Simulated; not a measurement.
# Gap series from Be(0001) / 3.5 Å vacuum / Be(0001), part 2 of 2

Aim: how fast does the conductance fall with the vacuum gap, starting from Be(0001) / 3.5 Å vacuum / Be(0001)?

unnamed code; plane-wave DFT, PBEsol, PAW files; density and current solved under bias between two reservoirs (Landauer), atoms on ideal sites.

So far, voltage drop at 0.25 V (V): step 2 (the sweep at 3.5 Å) 0.193.

**3. The sweep at 4.5 Å, gap 4.5 A, plane to plane**

The electrodes are moved to 4.5 Å; the physical settings stay.

The cell differs from the one that the last finished run ended in (c 64.083 → 65.083 Å).

File input.yaml:

```yaml
crystal:
  lattice:
    - [2.2866, 0.0, 0.0]
    - [-1.1433, 1.9802536883, 0.0]
    - [0.0, 0.0, 65.0829]
  atoms:
    - { symbol: Be, position: [0.3333333333, 0.6666666667, 0.1075551335] }
    - { symbol: Be, position: [0.6666666667, 0.3333333333, 0.13508387] }
    - { symbol: Be, position: [0.3333333333, 0.6666666667, 0.1626126064] }
    - { symbol: Be, position: [0.6666666667, 0.3333333333, 0.1901413428] }
    - { symbol: Be, position: [0.3333333333, 0.6666666667, 0.2176700792] }
    - { symbol: Be, position: [0.6666666667, 0.3333333333, 0.2451988157] }
    - { symbol: Be, position: [0.3333333333, 0.6666666667, 0.2727275521] }
    - { symbol: Be, position: [0.6666666667, 0.3333333333, 0.3002562885] }
    - { symbol: Be, position: [0.3333333333, 0.6666666667, 0.3277850249] }
    - { symbol: Be, position: [0.6666666667, 0.3333333333, 0.3553137614] }
    - { symbol: Be, position: [0.3333333333, 0.6666666667, 0.3828424978] }
    - { symbol: Be, position: [0.6666666667, 0.3333333333, 0.4103712342] }
    - { symbol: Be, position: [0.3333333333, 0.6666666667, 0.4378999707] }
    - { symbol: Be, position: [0.6666666667, 0.3333333333, 0.4654287071] }
    - { symbol: Be, position: [0.6666666667, 0.3333333333, 0.5345712929] }
    - { symbol: Be, position: [0.3333333333, 0.6666666667, 0.5621000293] }
    - { symbol: Be, position: [0.6666666667, 0.3333333333, 0.5896287658] }
    - { symbol: Be, position: [0.3333333333, 0.6666666667, 0.6171575022] }
    - { symbol: Be, position: [0.6666666667, 0.3333333333, 0.6446862386] }
    - { symbol: Be, position: [0.3333333333, 0.6666666667, 0.6722149751] }
    - { symbol: Be, position: [0.6666666667, 0.3333333333, 0.6997437115] }
    - { symbol: Be, position: [0.3333333333, 0.6666666667, 0.7272724479] }
    - { symbol: Be, position: [0.6666666667, 0.3333333333, 0.7548011843] }
    - { symbol: Be, position: [0.3333333333, 0.6666666667, 0.7823299208] }
    - { symbol: Be, position: [0.6666666667, 0.3333333333, 0.8098586572] }
    - { symbol: Be, position: [0.3333333333, 0.6666666667, 0.8373873936] }
    - { symbol: Be, position: [0.6666666667, 0.3333333333, 0.86491613] }
    - { symbol: Be, position: [0.3333333333, 0.6666666667, 0.8924448665] }
kpoints:
  mp_grid: { grid: [10, 10, 1] }
hamiltonian:
  xc: pbesol
scf:
  occupations: { method: fermi_dirac, width: 0.1 }
  max_iter: 80
output:
  current_voltage:
    leads: [[6, 8], [20, 22]]
    bias: [0.25, 0.5, 1.0]
    kmesh: [22, 22]
    de: 0.036
    electrode_ends: [13, 14]
  write_potential: true
  write_density: true
  volumetric_format: npy
```

On the command line:

```bash
dft run input.yaml --threads 8 --pin off --max-ram 14336MiB --backend cpu --events-out ev --progress --plain --runs-dir out
```

Numbers of over 12 decimals in the logs are rounded to 6 here.

Log:

```text
[...]
Crystal: 28 atoms, lattice volume = 294.699 Å³
Basis set: ecut = 420 eV, 5725 PW (Γ)
Bands: 56, of which v1, the nominal top of the filled ones, is band 28 counted from 1 (27 counted from 0)
Symmetry: 12 space group operations
[...]
k-points: 14 of 100 (time reversal used)
[...]
k-point 2: bands = [... 24 lower, 1.5150, 1.5309, 3.0977, 3.3701, 3.3734, 3.6330, 6.6166, 6.6546, ... 24 higher]
  k-point 13: bands = [... 24 lower, 4.4562, 4.4568, 4.5002, 4.5003, 4.6584, 4.6587, 4.8076, 4.8112, ... 24 higher]
--- Current–voltage curve ---
[...]
electrodes : end at 30.29 and 34.79 Å
  density    : 77 bands, filled at a thermal energy of 1.000e-1 eV; current at 300 K
[...]
At 0 V the conductance is 1.5332e-7 S, 3.3860e12 S/m².
[key lines of the parts left out:]
SCF converged after 7 iterations
Free energy (F): -2527.310234 eV
Fermi energy:    4.668049 eV
```

Elapsed: 25 s, on 8 threads of Intel Xeon 6975P-C (Granite Rapids), shared host; peak memory 1.3 GiB.

This step gave:

```yaml
free_energy: -2527.3102 eV
energy_at_zero_smearing: -2527.2216 eV
fermi_energy: 4.668 eV
conductance_at_0_v: 3.39e12 S/m²
conductance_at_0_v_per_cell: 0.001979 G₀
current_at_0p25_v: 2.93e-8 A
voltage_drop_at_0p25_v: 0.2347 V
current_at_0p5_v: 4.39e-8 A
voltage_drop_at_0p5_v: 0.4832 V
current_at_1_v: 7.95e-8 A
voltage_drop_at_1_v: 0.9836 V
i_v_at_the_lowest_positive_bias_per_cell: 0.001512 G₀
```

Cell area 4.528 Å². Table of current through one cell, I by bias:

| bias (V) | current through one cell, I (nA) |
| --- | --- |
| 0.000 | 0 |
| 0.250 | 29.3 |
| 0.500 | 43.9 |
| 1.000 | 79.5 |

I/V at 0.25 V is 0.001512 G0 per cell, against 0.02853 at 3.5 Å. The conductance at 0 V is 1.3 times that: the 0 V transmission averaged over ±0.125 eV is 0.0021; the step from there to 0.0015 is the change of the transmission under bias.

**4. Gap of 5.5 Å, plane to plane**

The gap changes to 5.5 Å.

The cell differs from the one that the last finished run ended in (c 65.083 → 66.083 Å).

File input.yaml:

```yaml
crystal:
  lattice:
    - [2.2866, 0.0, 0.0]
    - [-1.1433, 1.9802536883, 0.0]
    - [0.0, 0.0, 66.0829]
  atoms:
    - { symbol: Be, position: [0.3333333333, 0.6666666667, 0.1059275546] }
    - { symbol: Be, position: [0.6666666667, 0.3333333333, 0.1330397122] }
    - { symbol: Be, position: [0.3333333333, 0.6666666667, 0.1601518698] }
    - { symbol: Be, position: [0.6666666667, 0.3333333333, 0.1872640275] }
    - { symbol: Be, position: [0.3333333333, 0.6666666667, 0.2143761851] }
    - { symbol: Be, position: [0.6666666667, 0.3333333333, 0.2414883427] }
    - { symbol: Be, position: [0.3333333333, 0.6666666667, 0.2686005003] }
    - { symbol: Be, position: [0.6666666667, 0.3333333333, 0.2957126579] }
    - { symbol: Be, position: [0.3333333333, 0.6666666667, 0.3228248155] }
    - { symbol: Be, position: [0.6666666667, 0.3333333333, 0.3499369731] }
    - { symbol: Be, position: [0.3333333333, 0.6666666667, 0.3770491307] }
    - { symbol: Be, position: [0.6666666667, 0.3333333333, 0.4041612883] }
    - { symbol: Be, position: [0.3333333333, 0.6666666667, 0.4312734459] }
    - { symbol: Be, position: [0.6666666667, 0.3333333333, 0.4583856035] }
    - { symbol: Be, position: [0.6666666667, 0.3333333333, 0.5416143965] }
    - { symbol: Be, position: [0.3333333333, 0.6666666667, 0.5687265541] }
    - { symbol: Be, position: [0.6666666667, 0.3333333333, 0.5958387117] }
    - { symbol: Be, position: [0.3333333333, 0.6666666667, 0.6229508693] }
    - { symbol: Be, position: [0.6666666667, 0.3333333333, 0.6500630269] }
    - { symbol: Be, position: [0.3333333333, 0.6666666667, 0.6771751845] }
    - { symbol: Be, position: [0.6666666667, 0.3333333333, 0.7042873421] }
    - { symbol: Be, position: [0.3333333333, 0.6666666667, 0.7313994997] }
    - { symbol: Be, position: [0.6666666667, 0.3333333333, 0.7585116573] }
    - { symbol: Be, position: [0.3333333333, 0.6666666667, 0.7856238149] }
    - { symbol: Be, position: [0.6666666667, 0.3333333333, 0.8127359725] }
    - { symbol: Be, position: [0.3333333333, 0.6666666667, 0.8398481302] }
    - { symbol: Be, position: [0.6666666667, 0.3333333333, 0.8669602878] }
    - { symbol: Be, position: [0.3333333333, 0.6666666667, 0.8940724454] }
kpoints:
  mp_grid: { grid: [10, 10, 1] }
hamiltonian:
  xc: pbesol
scf:
  occupations: { method: fermi_dirac, width: 0.1 }
  max_iter: 80
output:
  current_voltage:
    leads: [[6, 8], [20, 22]]
    bias: [0.25, 0.5, 1.0]
    kmesh: [22, 22]
    de: 0.036
    electrode_ends: [13, 14]
  write_potential: true
  write_density: true
  volumetric_format: npy
```

Log:

```text
[...]
Crystal: 28 atoms, lattice volume = 299.227 Å³
Basis set: ecut = 420 eV, 5825 PW (Γ)
Bands: 56, of which v1, the nominal top of the filled ones, is band 28 counted from 1 (27 counted from 0)
Symmetry: 12 space group operations
[...]
k-points: 14 of 100 (time reversal used)
[...]
k-point 13: bands = [... 24 lower, 4.3042, 4.3043, 4.3480, 4.3480, 4.5069, 4.5069, 4.6589, 4.6594, ... 24 higher]
--- Current–voltage curve ---
[...]
electrodes : end at 30.29 and 35.79 Å
  density    : 77 bands, filled at a thermal energy of 1.000e-1 eV; current at 300 K
[...]
+0.25     1.2707e-9          8.4737e-10            1.2705e-9      1.2299e-14     +0.247           1.98e-3           86.5   8
[...]
At 0 V the conductance is 7.0335e-9 S, 1.5533e11 S/m².
[key lines of the parts left out:]
SCF converged after 7 iterations
Free energy (F): -2527.296103 eV
Fermi energy:    4.515269 eV
```

It took 25 s on 8 threads; peak memory 1.3 GiB.

This step gave:

```
free energy                               : -2527.2961 eV
energy at zero smearing                   : -2527.2089 eV
Fermi energy                              : 4.515 eV
conductance at 0 V                        : 1.55e11 S/m²
conductance at 0 V per cell               : 9.08e-5 G₀
current at 0.25 V                         : 1.27e-9 A
voltage drop at 0.25 V                    : 0.2471 V
current at 0.5 V                          : 1.86e-9 A
voltage drop at 0.5 V                     : 0.4967 V
current at 1 V                            : 3.67e-9 A
voltage drop at 1 V                       : 0.9948 V
I/V at the lowest positive bias, per cell : 6.56e-5 G₀
```

Cell area 4.528 Å². The current through one cell, I by bias:

| bias (V) | current through one cell, I (nA) |
| --- | --- |
| 0.000 | 0 |
| 0.250 | 1.27 |
| 0.500 | 1.86 |
| 1.000 | 3.67 |

I/V at 0.25 V is 6.56e-5 G0 per cell, against 0.001512 at 4.5 Å. The conductance at 0 V is 1.4 times that: the 0 V transmission averaged over ±0.125 eV is 9.6e-5; the step from there to 6.6e-5 is the change of the transmission under bias.

**5. Gap of 6.5 Å, plane to plane**

The gap changes to 6.5 Å.

The cell differs from the one that the last finished run ended in (c 66.083 → 67.083 Å).

File input.yaml:

```yaml
crystal:
  lattice:
    - [2.2866, 0.0, 0.0]
    - [-1.1433, 1.9802536883, 0.0]
    - [0.0, 0.0, 67.0829]
  atoms:
    - { symbol: Be, position: [0.3333333333, 0.6666666667, 0.1043485001] }
    - { symbol: Be, position: [0.6666666667, 0.3333333333, 0.1310564988] }
    - { symbol: Be, position: [0.3333333333, 0.6666666667, 0.1577644974] }
    - { symbol: Be, position: [0.6666666667, 0.3333333333, 0.184472496] }
    - { symbol: Be, position: [0.3333333333, 0.6666666667, 0.2111804946] }
    - { symbol: Be, position: [0.6666666667, 0.3333333333, 0.2378884932] }
    - { symbol: Be, position: [0.3333333333, 0.6666666667, 0.2645964918] }
    - { symbol: Be, position: [0.6666666667, 0.3333333333, 0.2913044904] }
    - { symbol: Be, position: [0.3333333333, 0.6666666667, 0.318012489] }
    - { symbol: Be, position: [0.6666666667, 0.3333333333, 0.3447204876] }
    - { symbol: Be, position: [0.3333333333, 0.6666666667, 0.3714284862] }
    - { symbol: Be, position: [0.6666666667, 0.3333333333, 0.3981364849] }
    - { symbol: Be, position: [0.3333333333, 0.6666666667, 0.4248444835] }
    - { symbol: Be, position: [0.6666666667, 0.3333333333, 0.4515524821] }
    - { symbol: Be, position: [0.6666666667, 0.3333333333, 0.5484475179] }
    - { symbol: Be, position: [0.3333333333, 0.6666666667, 0.5751555165] }
    - { symbol: Be, position: [0.6666666667, 0.3333333333, 0.6018635151] }
    - { symbol: Be, position: [0.3333333333, 0.6666666667, 0.6285715138] }
    - { symbol: Be, position: [0.6666666667, 0.3333333333, 0.6552795124] }
    - { symbol: Be, position: [0.3333333333, 0.6666666667, 0.681987511] }
    - { symbol: Be, position: [0.6666666667, 0.3333333333, 0.7086955096] }
    - { symbol: Be, position: [0.3333333333, 0.6666666667, 0.7354035082] }
    - { symbol: Be, position: [0.6666666667, 0.3333333333, 0.7621115068] }
    - { symbol: Be, position: [0.3333333333, 0.6666666667, 0.7888195054] }
    - { symbol: Be, position: [0.6666666667, 0.3333333333, 0.815527504] }
    - { symbol: Be, position: [0.3333333333, 0.6666666667, 0.8422355026] }
    - { symbol: Be, position: [0.6666666667, 0.3333333333, 0.8689435012] }
    - { symbol: Be, position: [0.3333333333, 0.6666666667, 0.8956514999] }
kpoints:
  mp_grid: { grid: [10, 10, 1] }
hamiltonian:
  xc: pbesol
scf:
  occupations: { method: fermi_dirac, width: 0.1 }
  max_iter: 80
output:
  current_voltage:
    leads: [[6, 8], [20, 22]]
    bias: [0.25, 0.5, 1.0]
    kmesh: [22, 22]
    de: 0.036
    electrode_ends: [13, 14]
  write_potential: true
  write_density: true
  volumetric_format: npy
```

Log:

```text
[...]
Crystal: 28 atoms, lattice volume = 303.755 Å³
Basis set: ecut = 420 eV, 5913 PW (Γ)
Bands: 56, of which v1, the nominal top of the filled ones, is band 28 counted from 1 (27 counted from 0)
Symmetry: 12 space group operations
[...]
k-points: 14 of 100 (time reversal used)
[...]
density    : 77 bands, filled at a thermal energy of 1.000e-1 eV; current at 300 K
[...]
+0.25    5.3872e-11          3.2186e-11           5.3864e-11      8.4212e-14     +0.249           1.66e-3           86.9   7
      +0.5    7.6882e-11          6.5884e-11           7.6857e-11      5.9098e-14     +0.498           3.33e-3           87.1   4
        +1    1.6279e-10          1.3342e-10           1.6250e-10      2.2621e-14     +0.995           6.67e-3           87.4   5
  At 0 V the conductance is 3.0446e-10 S, 6.7239e9 S/m².
[key lines of the parts left out:]
SCF converged after 7 iterations
Free energy (F): -2527.294651 eV
Fermi energy:    4.367540 eV
```

The job ended after 23 s (8 threads; peak memory 1.3 GiB).

Numbers from this step:

| Item | Value |
| --- | --- |
| free energy | -2527.2947 eV |
| energy at zero smearing | -2527.2076 eV |
| Fermi energy | 4.368 eV |
| conductance at 0 V | 6.72e9 S/m² |
| conductance at 0 V per cell | 3.93e-6 G₀ |
| current at 0.25 V | 5.39e-11 A |
| voltage drop at 0.25 V | 0.2488 V |
| current at 0.5 V | 7.69e-11 A |
| voltage drop at 0.5 V | 0.4976 V |
| current at 1 V | 1.63e-10 A |
| voltage drop at 1 V | 0.9952 V |
| I/V at the lowest positive bias, per cell | 2.78e-6 G₀ |

Cell area 4.528 Å². Current through one cell, I against bias:

| bias (V) | current through one cell, I (pA) |
| --- | --- |
| 0.000 | 0 |
| 0.250 | 53.9 |
| 0.500 | 76.9 |
| 1.000 | 163 |

I/V at 0.25 V is 2.78e-6 G0 per cell, against 6.56e-5 at 5.5 Å. The conductance at 0 V is 1.4 times that: the 0 V transmission averaged over ±0.125 eV is 4.2e-6; the step from there to 2.8e-6 is the change of the transmission under bias.

By hand for the two widest gaps: β = ln(6.6e-5/2.8e-6) / (6.5 − 5.5) Å = 3.16 Å⁻¹, and ħ²β²/8m = 0.9525 eV Å² × β² = 9.52 eV.

**6. All levels side by side**

Times are for 8 threads of Intel Xeon 6975P-C (Granite Rapids), shared host. The series side by side:

| no. | gap (A, plane to plane) | I/V at the lowest positive bias, per cell (G₀) | current at 0.25 V (A) | current at 0.5 V (A) | time | memory (GiB) |
| --- | --- | --- | --- | --- | --- | --- |
| 1 | 3.5 | 0.02853 | 5.53e-7 | 8.86e-7 | 26 s | 1.4 |
| 2 | 4.5 | 0.001512 | 2.93e-8 | 4.39e-8 | 25 s | 1.3 |
| 3 | 5.5 | 6.56e-5 | 1.27e-9 | 1.86e-9 | 25 s | 1.3 |
| 4 | 6.5 | 2.78e-6 | 5.39e-11 | 7.69e-11 | 23 s | 1.3 |

The runs together. Transmission per spin at 0 V, zone mean against energy, zero at the Fermi level:

| energy (eV) | 3.5 | 4.5 | 5.5 | 6.5 |
| --- | --- | --- | --- | --- |
| -0.288 | 0.0424 | 0.00213 | 9.2e-5 | 3.8e-6 |
| -0.252 | 0.0448 | 0.00230 | 9.9e-5 | 4.1e-6 |
| -0.216 | 0.0487 | 0.00260 | 1.1e-4 | 4.6e-6 |
| -0.180 | 0.0542 | 0.00316 | 1.3e-4 | 5.5e-6 |
| -0.144 | 0.0601 | 0.00508 | 2.1e-4 | 8.4e-6 |
| -0.108 | 0.0365 | 0.00215 | 9.9e-5 | 4.3e-6 |
| -0.072 | 0.0371 | 0.00232 | 1.1e-4 | 4.8e-6 |
| -0.036 | 0.0321 | 0.00215 | 1.0e-4 | 4.4e-6 |
| 0.000 | 0.0326 | 0.00179 | 8.2e-5 | 3.5e-6 |
| 0.036 | 0.0331 | 0.00188 | 8.6e-5 | 3.7e-6 |
| 0.072 | 0.0331 | 0.00200 | 9.2e-5 | 4.0e-6 |
| 0.108 | 0.0331 | 0.00215 | 1.0e-4 | 4.4e-6 |
| 0.144 | 0.0327 | 0.00235 | 1.1e-4 | 4.9e-6 |
| 0.180 | 0.0234 | 0.00104 | 4.5e-5 | 1.9e-6 |
| 0.216 | 0.0242 | 0.00107 | 4.6e-5 | 1.9e-6 |
| 0.252 | 0.0253 | 0.00110 | 4.7e-5 | 2.0e-6 |
| 0.288 | 0.0265 | 0.00113 | 4.8e-5 | 2.0e-6 |

**7. Outcome**

```yaml
i_v_at_0p25_v_gap_3p5_a: 0.02853 G0 per cell
i_v_at_0p25_v_gap_4p5_a: 0.001512 G0 per cell
i_v_at_0p25_v_gap_5p5_a: 6.56e-5 G0 per cell
i_v_at_0p25_v_gap_6p5_a: 2.78e-6 G0 per cell
decay_constant_beta_over_all_gaps: 3.08 Å⁻¹
decay_constant_beta_between_the_two_widest_gaps: 3.16 Å⁻¹
apparent_barrier_2beta_2_8m_from_the_widest_gaps: 9.52 eV
```

What this shows: Between the two widest gaps the current (at 0.25 V) falls by a factor of 24 per ångström (β = 3.2 Å⁻¹), an apparent barrier of 9.5 eV. The gaps are counted from plane to plane of nuclei. Over all gaps β is 3.1 Å⁻¹. That is more than any work function: where a lead has no states near the zone centre at the Fermi level, the current comes from states with a large wavevector along the surface, which adds ħ²k²/2m to the barrier. The conductance at 0 V is 1.3 times I/V at 4.5 Å, 1.4 times I/V at 5.5 Å and 1.4 times I/V at 6.5 Å. At 6.5 Å the 0 V transmission averaged over ±0.125 eV is 4.2e-6; the step from there to 2.8e-6 is the change of the transmission under bias. The decay is taken from the current. At 1 V the share of the bias that falls between the cuts in the two leads rises from 87 % at 3.5 Å to 99.5 % at 6.5 Å. On every other k-point the current at 6.5 Å differs by up to 40 % (at 0.25 V), so the mesh isn't converged.

[Logs are printed without paths, hosts, clocks, repeated set-up lines and the standing remarks that a program may print on its own settings, such as how far it seeks lower states.]

[Hosts, paths, dates, database ids (printed as entryN), source tags and the programs' standing remarks are cut or masked in the printed files.]
